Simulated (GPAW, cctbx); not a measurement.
## Bonding in YBi2Ir2 as X-rays see it

Aim: compute the bonding part of the density of YBi2Ir2, find which reflections carry it, and see how it biases an ordinary refinement.

The cell comes from substitution in a known structure type and wasn't matched to any measured phase. All numbers below are calculated.

## 1. Find the equilibrium geometry

The density hangs on the geometry, so cell and atoms are relaxed first, with the symmetry held. The cutoff is set higher than for the density because stress converges slowly with plane waves.

Settings: GPAW 26.7.0, PBE, 570 eV, 5×5×5 k-points, Fermi–Dirac width 0.1 eV, BFGS to 0.03 eV/Å.

```text
cell
1.0
     0.000000000   -4.270000000    0.000000000
     4.270000000    0.000000000    0.000000000
    -2.135000000    2.135000000    5.518500000
Bi Ir Y
2 2 1
Direct
0.362700000 0.362700000 0.725400000
0.637300000 0.637300000 0.274600000
0.250000000 0.750000000 0.500000000
0.750000000 0.250000000 0.500000000
0.000000000 0.000000000 0.000000000
```

```console
$ OMP_NUM_THREADS=1 mpirun -n 4 gpaw python run.py > gpaw.log
```

```text
BFGS:    0      -29.603057        6.111623
BFGS:    1      -31.156753        2.960096
BFGS:    2      -31.883258        1.981895
BFGS:    3      -32.016972        1.529670
...
BFGS:   15      -32.537231        0.117902
BFGS:   16      -32.540047        0.045401
BFGS:   17      -32.540138        0.010240
cell  4.2138 4.2138 7.3049  106.76 106.76 90.00
volume 118.428 A^3, largest force 0.008 eV/A, largest stress 0.06 GPa
```

The cell moved far, while the k-mesh and basis were chosen for the start, so the final shape may be somewhat biased.

After 17 steps the volume has changed by +17.7 % and the energy by -2.937 eV; the largest stress left is 0.06 GPa. It took 8.7 min on 4 cores of Intel(R) Xeon(R) Platinum 8375C CPU @ 2.90GHz (Ice Lake) (shared host), peak memory 1.8 GiB.

Relaxed structure: I4/mmm (no. 139), a = 4.2138 Å, b = 4.2138 Å, c = 13.3392 Å, α = 90.00°, β = 90.00°, γ = 90.00°.

| atom | mult. | x | y | z |
| --- | --- | --- | --- | --- |
| Bi1 | 4 | 0 | 0 | 0.3783 |
| Ir1 | 4 | 1/2 | 0 | 1/4 |
| Y1 | 2 | 0 | 0 | 0 |

## 2. The all-electron density

X-rays see the whole electron density, so the PAW density is rebuilt with its core regions. Subtracting spherical free atoms from the same code cancels the cores and leaves the deformation density Δρ, the part due to bonding.

Settings: PBE, 450 eV, 6×6×6 k-points, Fermi–Dirac width 0.1 eV; primitive cell of 5 atoms.

```console
$ OMP_NUM_THREADS=1 mpirun -n 4 gpaw python run.py > gpaw.log
```

```text
|iter:   1|       0s |  -33.608346 | +0.09 |       |
|iter:   2|       3s |  -32.871741 | -1.54 | -1.30 |
|iter:   3|       6s |  -32.369155 | -1.74 | -1.45 |
...
|iter:  10|      29s |  -32.417443c| -6.02 | -4.34c|
|iter:  11|      32s |  -32.417449c| -7.24 | -4.69c|
|iter:  12|      34s |  -32.417449c| -7.51c| -5.41c|
```

```text
gpts.py:43: UserWarning: Initial realspace grid (21,21,36) inconsistent with symmetries.
gpts.py:43: UserWarning: Initial realspace grid (21,21,36) inconsistent with symmetries.
gpts.py:43: UserWarning: Initial realspace grid (21,21,36) inconsistent with symmetries.
gpts.py:43: UserWarning: Initial realspace grid (21,21,36) inconsistent with symmetries.
gpts.py:70: UserWarning: Using symmetrized grid: (36,36,36).
gpts.py:70: UserWarning: Using symmetrized grid: (36,36,36).
gpts.py:70: UserWarning: Using symmetrized grid: (36,36,36).
gpts.py:70: UserWarning: Using symmetrized grid: (36,36,36).
grid (72, 72, 72)  electrons 359.000  moved by bonding 0.994 e
deformation density beyond 0.5 A of the nuclei: max 0.234, min -0.246 e/A^3
atom        x       y       z   Voronoi charge  moment
Bi1    0.3783  0.3783  0.7567      0.072       0.00
Bi2    0.6217  0.6217  0.2433      0.072       0.00
Ir3    0.2500  0.7500  0.5000     -0.199       0.00
Ir4    0.7500  0.2500  0.5000     -0.199       0.00
Y 5    0.0000  0.0000  0.0000      0.253       0.00
mean inner potential of superposed free atoms 25.028 V
total magnetic moment 0.000 muB
```

Deformation density in a plane through the shortest contact of the Bi atom at the origin, in 0.01 e/Å³ (clipped at ±99); x from -1.6 to 4.3 Å, y from 2.4 down to -2.4 Å:

```text
  5   7   .   .  22   2  -1   0   0  -1  -2  -3  -2  -2   0   0
  2   0   4  14  10   1   0   0   0   0  -1  -1   0   0   0   0
  1   1   3   6   5   1   0  -1   0   0   0   0   1   1   1   0
  1   1   3   3   1  -2  -2  -1   0   0  -1   0   0   1   1   0
  1   0  -2  -3  -5  -8  -7  -1   1   0   5   6   0   0   1   0
  1   0  -2  -3   .  -2  -7   0   4   9  23   .  -3   1   0   0
  1   0   1   .   .   .  -5   1   6  12   .   .   .   7  -1   0
  1   0   1  -3   .  -3  -3   1   4   4  -5   .  22   5  -1   0
  0   0  -1   0   1   0  -2   1   2   0   2   9   9   2   0   0
  0   0   0   0   0   0   0   1   1   1   2   6   5   2   0  -1
  0  -1   0   0   1   1   1   1   1   1   1   1  -1  -4  -5  -2
 -2   0   0   1   1   1   1   0   0   0  -2  -4  -5  -6  -8  -3
 -3   1   1   1   1   1   1   1   1   1  -1  -3   .   .  -6  -2
```

Atoms in or within 0.15 Å of the plane: Bi (0.0, 0.0), Ir (2.7, 0.0) Å. Dots mark points within about 0.45 Å of a nucleus; large values next to them are atomic features.

Ir gains most (-0.20 e) and Y loses most (+0.25 e), as electronegativity suggests. Along the shortest contact from the Bi atom at the map's origin, Bi–Ir at 2.71 Å, Δρ is +0.05 e/Å³ at the midpoint and highest, +0.15, 2.07 Å from Bi (points within 0.5 Å of a nucleus left out): a modest build-up. At the midpoints of other shortest contacts it is +0.03 (Ir–Ir, 2.98 Å), 0.00 (Bi–Bi, 3.25 Å) and 0.00 (Bi–Y, 3.39 Å) e/Å³. Point values carry grid noise of about 0.01 e/Å³. The run needed 12 iterations, 53 s.

## 3. From the density to structure factors

The Fourier components of Δρ, added to those of the free atoms, give the static X-ray structure factors; the Mott–Bethe relation turns them into the Fourier components V of the potential that fast electrons feel.

```text
static structure factors of the conventional cell: F in electrons, V (Mott-Bethe) in volts
   h  k  l      d  |F| table  |F| free   |F| DFT   change   |V| free  |V| DFT  change %
   0  0  2  6.6696   211.275   211.280   211.872    0.592     4.123    3.613    -12.4
   1  0  1  4.0181   152.598   152.364   152.542    0.177     2.896    2.841     -1.9
   0  0  4  3.3348    45.800    45.922    46.678    0.756     1.990    1.827     -8.2
   1  0  3  3.0585   258.223   258.148   257.896   -0.252     7.128    7.174      0.6
   1  1  0  2.9796    84.782    84.820    83.980   -0.840     2.952    3.096      4.9
   1  1  2  2.7205   340.542   340.291   340.417    0.126     8.542    8.524     -0.2
   1  0  5  2.2541   272.175   272.060   272.110    0.049     6.292    6.287     -0.1
   0  0  6  2.2232   228.204   227.924   227.547   -0.377     4.186    4.223      0.9
   1  1  4  2.2219   465.676   465.320   464.984   -0.335     9.125    9.157      0.4
   2  0  0  2.1069   576.206   575.775   575.501   -0.273    12.218   12.241      0.2
   2  0  2  2.0090   177.622   177.339   177.226   -0.113     3.025    3.034      0.3
   2  1  1  1.8659   131.619   131.595   131.456   -0.139     2.024    2.033      0.5
   1  1  6  1.7819   258.994   258.723   258.508   -0.215     5.258    5.272      0.3
   2  0  4  1.7812    36.521    36.283    36.253   -0.030     1.160    1.161      0.2
```

The largest X-ray change is -0.84 e on 110, 1.0 % of |F|. For electrons V goes as (Z − F)/g², so a change of F counts against Z − F, which is small at low angle and wherever the atoms' terms cancel: |V| of 002 moves by -12.4 % (4.12 to 3.61 V) against +0.3 % in |F|. The tabulated Hartree–Fock atoms differ from the free DFT atoms by up to 0.43 e, so the choice of reference atom matters too.

## 4. How cheap can the run be?

Cutoff and k-mesh: one is changed at a time, to find what the result needs.

| run | ΔF 110 (e) | ΔF 004 (e) | ΔF 002 (e) | q(Ir) (e) | moved (e) | time |
| --- | --- | --- | --- | --- | --- | --- |
| 450 eV 6×6×6 | -0.840 | +0.756 | +0.592 | -0.199 | 0.994 | 53 s |
| 250 eV 6×6×6 | -0.819 | +0.722 | +0.589 | -0.194 | 0.950 | 29 s |
| 350 eV 6×6×6 | -0.843 | +0.757 | +0.595 | -0.197 | 1.000 | 32 s |
| 750 eV 6×6×6 | -0.841 | +0.754 | +0.601 | -0.199 | 1.006 | 1.8 min |
| 450 eV 2×2×2 | -0.609 | +0.896 | +0.586 | -0.197 | 1.042 | 20 s |
| 450 eV 3×3×3 | -0.865 | +0.754 | +0.596 | -0.201 | 0.984 | 24 s |

Within 0.02 e of the base on all three: 350 eV 6×6×6 and 750 eV 6×6×6; the cheapest takes 0.61 of the base's time. The largest error, 0.231 e, comes with 450 eV 2×2×2. Times are from shared hosts.

## 5. Refining ordinary atoms against data with bonding

Routine crystallography fits spherical atoms. To see the bias, intensities are simulated from tabulated atoms plus the DFT change ΔF, so that bonding alone can misfit (5460 reflections of the full sphere, merged to the counts below, to 0.45 Å, 1.5 % proportional noise plus counting noise, assumed isotropic U as listed, Δρ smeared by the mean U) and refined with cctbx over different ranges.

```
                    range  data      R1  GooF  U Bi1 (true 0.0049)  U Ir1 (true 0.0051)  U Y1 (true 0.0066)  largest shift (Å)  Δρ max, min (e/Å³)
                 all data   451  0.0038  0.97               0.0049               0.0051              0.0066             0.0000         0.77, -1.12
 low resolution, d > 0.84    85  0.0033  0.95               0.0049               0.0051              0.0068             0.0000         0.28, -0.40
     high order, d < 0.75   337  0.0041  0.96               0.0049               0.0051              0.0066             0.0000         0.43, -0.76
occupancies free, d > 0.7   137  0.0031  0.96               0.0049               0.0051              0.0064             0.0000         0.43, -0.47
```

With all data GooF is 0.97, so at this noise the bonding hardly shows; the top residual peak lies 1.62 Å from Bi and 1.62 Å from Bi, between them. No U is off by more than 3 s.u. at low resolution. With Bi1 held at 1 and the scale free, the other occupancies refine to Ir1 1.001(0.001) and Y1 0.994(0.002), on sites that are all full: they absorb part of the misfit, and only ratios to the fixed site mean anything.

## 6. Answer

Bonding moves 0.99 e in the primitive cell of YBi2Ir2 and changes the structure factors of the conventional cell in the table above by at most 0.84 e (110, 1.0 %), and among reflections above 2 % of the strongest by up to 1.6 % (004). The shortest bond, Bi–Ir, has Δρ = +0.05 e/Å³ at its midpoint. Within 0.02 e of the base on all three: 350 eV 6×6×6 and 750 eV 6×6×6; the cheapest takes 0.61 of the base's time. The largest error, 0.231 e, comes with 450 eV 2×2×2. With all data GooF is 0.97, so at this noise the bonding hardly shows. Limits: static density, frozen cores, no spin–orbit coupling.

[Outputs are excerpts: Python notices, other lines and further rows are left out; steps that failed or that the build refused (PBEsol, TPSS) are not shown.]

[Logs are printed without paths, hosts, clocks, repeated set-up lines and the standing remarks that a program may print on its own settings, such as how far it seeks lower states.]
